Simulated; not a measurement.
# FeCo/KZnF3/FeCo: the effect of an inserted layer, part 6 of 11

Aim: how does a layer inserted at one face change the conductance of FeCo/KZnF3/FeCo? Both electrodes are FeCo B2(001) sqrt2 x sqrt2; the barrier is KZnF3 perovskite(001) (ZnF2 and ZnF2 faces). In the first transport cell, after relaxation, the nearest pair of electrode and barrier is Co–F at 2.12 Å, along the normal, at the lower face and Co–F at 2.12 Å, along the normal, at the upper one. Added layers are forced onto the same net, whatever their own spacing. A cell of one octahedron a layer forbids their tilts. All share a net of side 4.068 Å, which strains the lower electrode by +1.3 % and the barrier by -1.3 %, against typed lattice constants near PBE's. The first steps treat the bulk electrodes alone.

PBE DFT, plane waves, PAW files (the session's first sound run).

So far. Step 5 (Conductance, inserted clean, atomic planes in the …): G = 2.0e11 S/m² (1/G = 5.00 Ω µm²). The largest error estimate is 632 %, from the leads' potential steps. In the worse lead the potential repeats within 23 meV, which the program lets pass, though it still puts 632 % of error on the junction's conductance through them. By hand, Landauer's formula with T at one energy: G = (e²/h) ΣT / A = 3.874e-5 S × 8.6e-4 / 16.55 Å² = 2.0e11 S/m², with T summed over both spins.

The structure was built from a prototype and need not be the compound's stable phase.

### Step 7. Relaxing the interfaces, 33 atoms, inserted 2 monolayer of Al at the left face

This step: PBE DFT, plane waves, PAW files.

System of this step: FeCo/2 monolayer of Al/KZnF3/FeCo. The cell holds 33 atoms: 8 Fe, 8 Co, 4 Al, 8 F, 3 Zn and 2 K. Cell: a = 4.068 Å, b = 4.068 Å, c = 39.696 Å, α = 90.0°, β = 90.0°, γ = 90.0°. Vacuum lies along c.

The new interface needs a relaxation of its own, since bond lengths at the faces set the dipole and the overlap. A short slab in vacuum serves: only the barrier and the layers next to it are taken over, and later cells can add or drop layers in the barrier's middle. The dipole correction removes the field that unlike faces would set up across the vacuum.

Contents of input.yaml:

```yaml
crystal:
  lattice:
    - [4.068, 0.0, 0.0]
    - [0.0, 4.068, 0.0]
    - [0.0, 0.0, 39.6962257396]
  atoms:
    - { symbol: Fe, position: [0.0, 0.0, 0.2015304944], spin: 2.4 }
    - { symbol: Fe, position: [0.5, 0.5, 0.2015304944], spin: 2.4 }
    - { symbol: Co, position: [0.5, 0.0, 0.2369802466], spin: 1.7 }
    - { symbol: Co, position: [0.0, 0.5, 0.2369802466], spin: 1.7 }
    - { symbol: Fe, position: [0.0, 0.0, 0.2724299988], spin: 2.4 }
    - { symbol: Fe, position: [0.5, 0.5, 0.2724299988], spin: 2.4 }
    - { symbol: Co, position: [0.5, 0.0, 0.307879751], spin: 1.7 }
    - { symbol: Co, position: [0.0, 0.5, 0.307879751], spin: 1.7 }
    - { symbol: Al, position: [0.0, 0.0, 0.3453568038] }
    - { symbol: Al, position: [0.5, 0.5, 0.3453568038] }
    - { symbol: Al, position: [0.5, 0.0, 0.3892501455] }
    - { symbol: Al, position: [0.0, 0.5, 0.3892501455] }
    - { symbol: F, position: [0.5, 0.0, 0.4353502461] }
    - { symbol: F, position: [0.0, 0.5, 0.4353502461] }
    - { symbol: Zn, position: [0.5, 0.5, 0.4353502461] }
    - { symbol: F, position: [0.5, 0.5, 0.4877028303] }
    - { symbol: K, position: [0.0, 0.0, 0.4877028303] }
    - { symbol: F, position: [0.5, 0.0, 0.5400554145] }
    - { symbol: F, position: [0.0, 0.5, 0.5400554145] }
    - { symbol: Zn, position: [0.5, 0.5, 0.5400554145] }
    - { symbol: F, position: [0.5, 0.5, 0.5924079987] }
    - { symbol: K, position: [0.0, 0.0, 0.5924079987] }
    - { symbol: F, position: [0.5, 0.0, 0.6447605828] }
    - { symbol: F, position: [0.0, 0.5, 0.6447605828] }
    - { symbol: Zn, position: [0.5, 0.5, 0.6447605828] }
    - { symbol: Co, position: [0.5, 0.0, 0.692120249], spin: 1.7 }
    - { symbol: Co, position: [0.0, 0.5, 0.692120249], spin: 1.7 }
    - { symbol: Fe, position: [0.0, 0.0, 0.7275700012], spin: 2.4 }
    - { symbol: Fe, position: [0.5, 0.5, 0.7275700012], spin: 2.4 }
    - { symbol: Co, position: [0.5, 0.0, 0.7630197534], spin: 1.7 }
    - { symbol: Co, position: [0.0, 0.5, 0.7630197534], spin: 1.7 }
    - { symbol: Fe, position: [0.0, 0.0, 0.7984695056], spin: 2.4 }
    - { symbol: Fe, position: [0.5, 0.5, 0.7984695056], spin: 2.4 }
magnetization:
  spin_polarized: true
kpoints:
  mp_grid: { grid: [6, 6, 1] }
scf:
  occupations: { method: fermi_dirac, width: 0.1 }
  max_iter: 150
hamiltonian:
  xc: pbe
efield:
  axis: 3
  dipole_correction: true
relax:
  f_tol: 0.04
  max_steps: 60
output:
  forces: true
```

Run with:

```sh
$ dft run input.yaml --threads 8 --pin off --max-ram 40960MiB --backend cuda --events-out ev --progress --plain --runs-dir out
```

Numbers of over 12 decimals in the logs are rounded to 6 here.

The program printed:

```text
[...]
Crystal: 33 atoms, lattice volume = 656.918 Å³
Basis set: ecut = 420 eV, 12853 PW (Γ), exchange–correlation on 60×60×540 points (8 copies of the dense FFT grid, shifted against one another)
Bands: 252, of which v1, the nominal top of the filled ones, is band 193 counted from 1 (192 counted from 0)
Symmetry: 8 space group operations
k-points: 10 of 36
[...]
Starting moments: Σ|m| = 32.8 μB on 16 of 33 sites
[...]
SCF iter   1: F=—  HF=-98503.536715 eV  |F-HF|=—  |Δ(HF+E_count)|=         —  Δρ=5.18e-2 (↑3.17e-2 ↓5.18e-2)  dr2=7.26e1  dr2_m=4.72e0  M=34.746 μB ∫|m|=35.500 μB  β_m=1.00  ethr=3.10e-3  p=-0.000 e·Å  D=-5.34e-8 V/Å  ΔV_dip=0.00 eV  dr2_dipole=8.20e0  V_vac-E_F(+/−)=7.03/7.03 eV  ⟨swp⟩=7.8  Hψ=22498  notcnv=0  defer=357
[...]
SCF iter   2: F=—  HF=-98495.267248 eV  |F-HF|=—  |Δ(HF+E_count)|=    8.27e0  Δρ=1.66e-2 (↑1.66e-2 ↓1.52e-2)  dr2=2.01e1  dr2_m=4.33e-1  M=35.446 μB ∫|m|=37.085 μB  β_m=0.37  ethr=3.10e-3  p=0.017 e·Å  D=4.59e-3 V/Å  ΔV_dip=-0.18 eV  dr2_dipole=4.47e0  V_vac-E_F(+/−)=5.65/5.84 eV  ⟨swp⟩=2.9  Hψ=9127  notcnv=0  defer=505
[...]
SCF 1 converged in 12 iterations: F = -98504.736316 eV  dr2 = 1.94e-5
[...]
relax step   1: F+E_penalty+E_count = -98504.73631643 eV  Δ(F+E_penalty+E_count) = +0.000e0 eV  max|allowed force component| = 2.708e0 eV/Å  Δτ_max = 0.0000 Å  (12 SCF iters, dr2 threshold 4.00e-5 eV, accepted)
[...]
relax step   3: F+E_penalty+E_count = -98506.19167412 eV  Δ(F+E_penalty+E_count) = -7.295e-1 eV  max|allowed force component| = 5.268e-1 eV/Å  Δτ_max = 0.1906 Å  (8 SCF iters, dr2 threshold 1.00e-4 eV, accepted)
[...]
relax step   5: F+E_penalty+E_count = -98506.41626464 eV  Δ(F+E_penalty+E_count) = -1.054e-1 eV  max|allowed force component| = 2.397e-1 eV/Å  Δτ_max = 0.1596 Å  (10 SCF iters, dr2 threshold 9.60e-6 eV, accepted)
[...]
relax step   7: F+E_penalty+E_count = -98506.48148213 eV  Δ(F+E_penalty+E_count) = -2.241e-2 eV  max|allowed force component| = 1.016e-1 eV/Å  Δτ_max = 0.1428 Å  (9 SCF iters, dr2 threshold 3.01e-5 eV, accepted)
[...]
relax step   9: F+E_penalty+E_count = -98506.50728413 eV  Δ(F+E_penalty+E_count) = -1.463e-2 eV  max|allowed force component| = 9.544e-2 eV/Å  Δτ_max = 0.1269 Å  (12 SCF iters, accepted)
[...]
relax step  11: F+E_penalty+E_count = -98506.55227287 eV  Δ(F+E_penalty+E_count) = -1.496e-2 eV  max|allowed force component| = 1.303e-1 eV/Å  Δτ_max = 0.1923 Å  (10 SCF iters, dr2 threshold 1.58e-5 eV, accepted)
[...]
relax step  13: F+E_penalty+E_count = -98506.55227947 eV  Δ(F+E_penalty+E_count) = -6.602e-6 eV  max|allowed force component| = 1.303e-1 eV/Å  Δτ_max = 0.0000 Å  (13 SCF iters, accepted)
[...]
relax step  15: F+E_penalty+E_count = -98506.51937967 eV  Δ(F+E_penalty+E_count) = +3.290e-2 eV  max|allowed force component| = 3.992e-1 eV/Å  Δτ_max = 0.0939 Å  (13 SCF iters, rejected (line search))
[...]
relax step  17: F+E_penalty+E_count = -98506.56953494 eV  Δ(F+E_penalty+E_count) = -6.322e-3 eV  max|allowed force component| = 5.812e-2 eV/Å  Δτ_max = 0.0981 Å  (12 SCF iters, accepted)
[...]
relax step  19: F+E_penalty+E_count = -98506.57435229 eV  Δ(F+E_penalty+E_count) = -1.144e-3 eV  max|allowed force component| = 4.090e-2 eV/Å  Δτ_max = 0.0228 Å  (7 SCF iters, dr2 threshold 1.72e-5 eV, accepted)
[...]
--- Forces (eV/Å), atoms counted from 1 ---
  atom   1  Fe    -0.00000000     0.00000000     0.00613421
  atom   2  Fe    -0.00000000     0.00000000     0.00469028
  atom   3  Co    -0.00000000     0.00000000    -0.00724723
  atom   4  Co     0.00000000     0.00000000    -0.00724723
  atom   5  Fe    -0.00000000     0.00000000     0.00327419
  atom   6  Fe     0.00000000     0.00000000     0.00549109
  atom   7  Co    -0.00000000     0.00000000    -0.00073899
  atom   8  Co     0.00000000     0.00000000    -0.00073899
  atom   9  Al    -0.00000000     0.00000000    -0.00955661
  atom  10  Al     0.00000000     0.00000000    -0.00198411
  atom  11  Al     0.00000000     0.00000000     0.00672263
  atom  12  Al     0.00000000     0.00000000     0.00672263
  atom  13  F      0.00000000     0.00000000    -0.00176527
  atom  14  F      0.00000000     0.00000000    -0.00176527
  atom  15  Zn    -0.00000000     0.00000000    -0.00486123
  atom  16  F      0.00000000     0.00000000    -0.00384339
  atom  17  K     -0.00000000     0.00000000     0.00435022
  atom  18  F     -0.00000000     0.00000000    -0.00110013
  atom  19  F      0.00000000     0.00000000    -0.00110013
  atom  20  Zn     0.00000000     0.00000000     0.02300291
  atom  21  F     -0.00000000     0.00000000    -0.01154855
  atom  22  K     -0.00000000     0.00000000    -0.01106007
  atom  23  F     -0.00000000     0.00000000    -0.01428259
  atom  24  F     -0.00000000     0.00000000    -0.01428259
  atom  25  Zn     0.00000000     0.00000000     0.00819025
  atom  26  Co    -0.00000000     0.00000000     0.01913120
  atom  27  Co    -0.00000000     0.00000000     0.01913120
  atom  28  Fe     0.00000000     0.00000000    -0.00622423
  atom  29  Fe    -0.00000000     0.00000000    -0.01100838
  atom  30  Co     0.00000000     0.00000000     0.00730641
  atom  31  Co    -0.00000000     0.00000000     0.00730641
  atom  32  Fe     0.00000000     0.00000000    -0.00562321
  atom  33  Fe     0.00000000     0.00000000    -0.00548323
  max |Σ_I F_I| component: 7.80e-6 eV/Å
--- Relaxed structure (20 steps of the walk, 17 accepted, 0 SCFs on fresh bases) ---
  F+E_penalty+E_count = -98506.57458740 eV   max|allowed force component| = 2.300e-2 eV/Å
  atoms:
    - { symbol: Fe, position: [0, 0.0, 0.176036] }
    - { symbol: Fe, position: [0.5, 0.5, 0.175949] }
    - { symbol: Co, position: [0.5, 0.0, 0.209247] }
    - { symbol: Co, position: [0, 0.5, 0.209247] }
    - { symbol: Fe, position: [0, 0.0, 0.245300] }
    - { symbol: Fe, position: [0.5, 0.5, 0.245112] }
    - { symbol: Co, position: [0.5, 0.0, 0.279847] }
    - { symbol: Co, position: [0, 0.5, 0.279847] }
    - { symbol: Al, position: [0, 0.0, 0.316429] }
    - { symbol: Al, position: [0.5, 0.5, 0.315534] }
    - { symbol: Al, position: [0.5, 0.0, 0.366016] }
    - { symbol: Al, position: [0, 0.5, 0.366016] }
    - { symbol: F, position: [0.5, 0.0, 0.416245] }
    - { symbol: F, position: [0, 0.5, 0.416245] }
    - { symbol: Zn, position: [0.5, 0.5, 0.428701] }
    - { symbol: F, position: [0.5, 0.5, 0.476919] }
    - { symbol: K, position: [0, 0.0, 0.496329] }
    - { symbol: F, position: [0.5, 0.0, 0.540917] }
    - { symbol: F, position: [0, 0.5, 0.540917] }
    - { symbol: Zn, position: [0.5, 0.5, 0.552699] }
    - { symbol: F, position: [0.5, 0.5, 0.600795] }
    - { symbol: K, position: [0, 0.0, 0.620337] }
    - { symbol: F, position: [0.5, 0.0, 0.666123] }
    - { symbol: F, position: [0, 0.5, 0.666123] }
    - { symbol: Zn, position: [0.5, 0.5, 0.684122] }
    - { symbol: Co, position: [0.5, 0.0, 0.724174] }
    - { symbol: Co, position: [0, 0.5, 0.724174] }
    - { symbol: Fe, position: [0, 0.0, 0.756054] }
    - { symbol: Fe, position: [0.5, 0.5, 0.755224] }
    - { symbol: Co, position: [0.5, 0.0, 0.793496] }
    - { symbol: Co, position: [0, 0.5, 0.793496] }
    - { symbol: Fe, position: [0, 0.0, 0.826157] }
    - { symbol: Fe, position: [0.5, 0.5, 0.826107] }
```

Run time: 85 s. Hardware: 1 × NVIDIA GB200 with 8 threads of Arm Neoverse V2, shared host; peak memory 1.7 GiB; 7.3 min of CPU time.

Relaxation path:

| step | energy less that of the first step (eV) | largest force component (eV/Å) |
| --- | --- | --- |
| 1 | 0.0000 | 2.7082 |
| 2 | -0.7259 | 1.7570 |
| 3 | -1.4554 | 0.5268 |
| 4 | -1.5745 | 0.3268 |
| 5 | -1.6799 | 0.2397 |
| 6 | -1.7228 | 0.2366 |
| 7 | -1.7452 | 0.1016 |
| 8 | -1.7563 | 0.0910 |
| 9 | -1.7710 | 0.0954 |
| 10 | -1.8010 | 0.1258 |
| 11 | -1.8160 | 0.1303 |
| 12 | -1.8159 | 0.4468 |
| 13 | -1.8160 | 0.1303 |
| 14 | -1.8159 | 0.4469 |
| 15 | -1.7831 | 0.3992 |
| 16 | -1.8269 | 0.0580 |
| 17 | -1.8332 | 0.0581 |
| 18 | -1.8369 | 0.1313 |
| 19 | -1.8380 | 0.0409 |
| 20 | -1.8383 | 0.0230 |

Relaxation steps 12, 14, 15 were tried and not accepted.

Forces are held to the 8 operations that the run works with; a distortion that breaks them can't arise in this run.

The atoms that moved most (Å):

| atom | dx | dy | dz | length |
| --- | --- | --- | --- | --- |
| Zn25 | 0.000 | 0.000 | 1.562 | 1.562 |
| Co26 | 0.000 | 0.000 | 1.272 | 1.272 |
| Co27 | 0.000 | 0.000 | 1.272 | 1.272 |
| Co30 | 0.000 | 0.000 | 1.210 | 1.210 |
| Co31 | 0.000 | 0.000 | 1.210 | 1.210 |
| Al10 | 0.000 | 0.000 | -1.184 | 1.184 |
| Al9 | 0.000 | 0.000 | -1.148 | 1.148 |
| Fe28 | 0.000 | 0.000 | 1.131 | 1.131 |

This step gave:

```yaml
free_energy: -98506.5746 eV
fermi_energy: 6.456 eV
magnetization: 35.57 μB
absolute_magnetization: 38.18 μB
```

The largest force component on a free atom ends at 0.023 eV/Å. At one or more of this run's solves the program warned of density in the dipole ramp over its bound, where dipole, forces and levels can be off.

(Part 6 of 11 ends here.)

[Logs are printed without paths, hosts, clocks, repeated set-up lines and the standing remarks that a program may print on its own settings, such as how far it seeks lower states.]

[Hosts, paths, dates, database ids (printed as entryN), source tags and the programs' standing remarks are cut or masked in the printed files.]
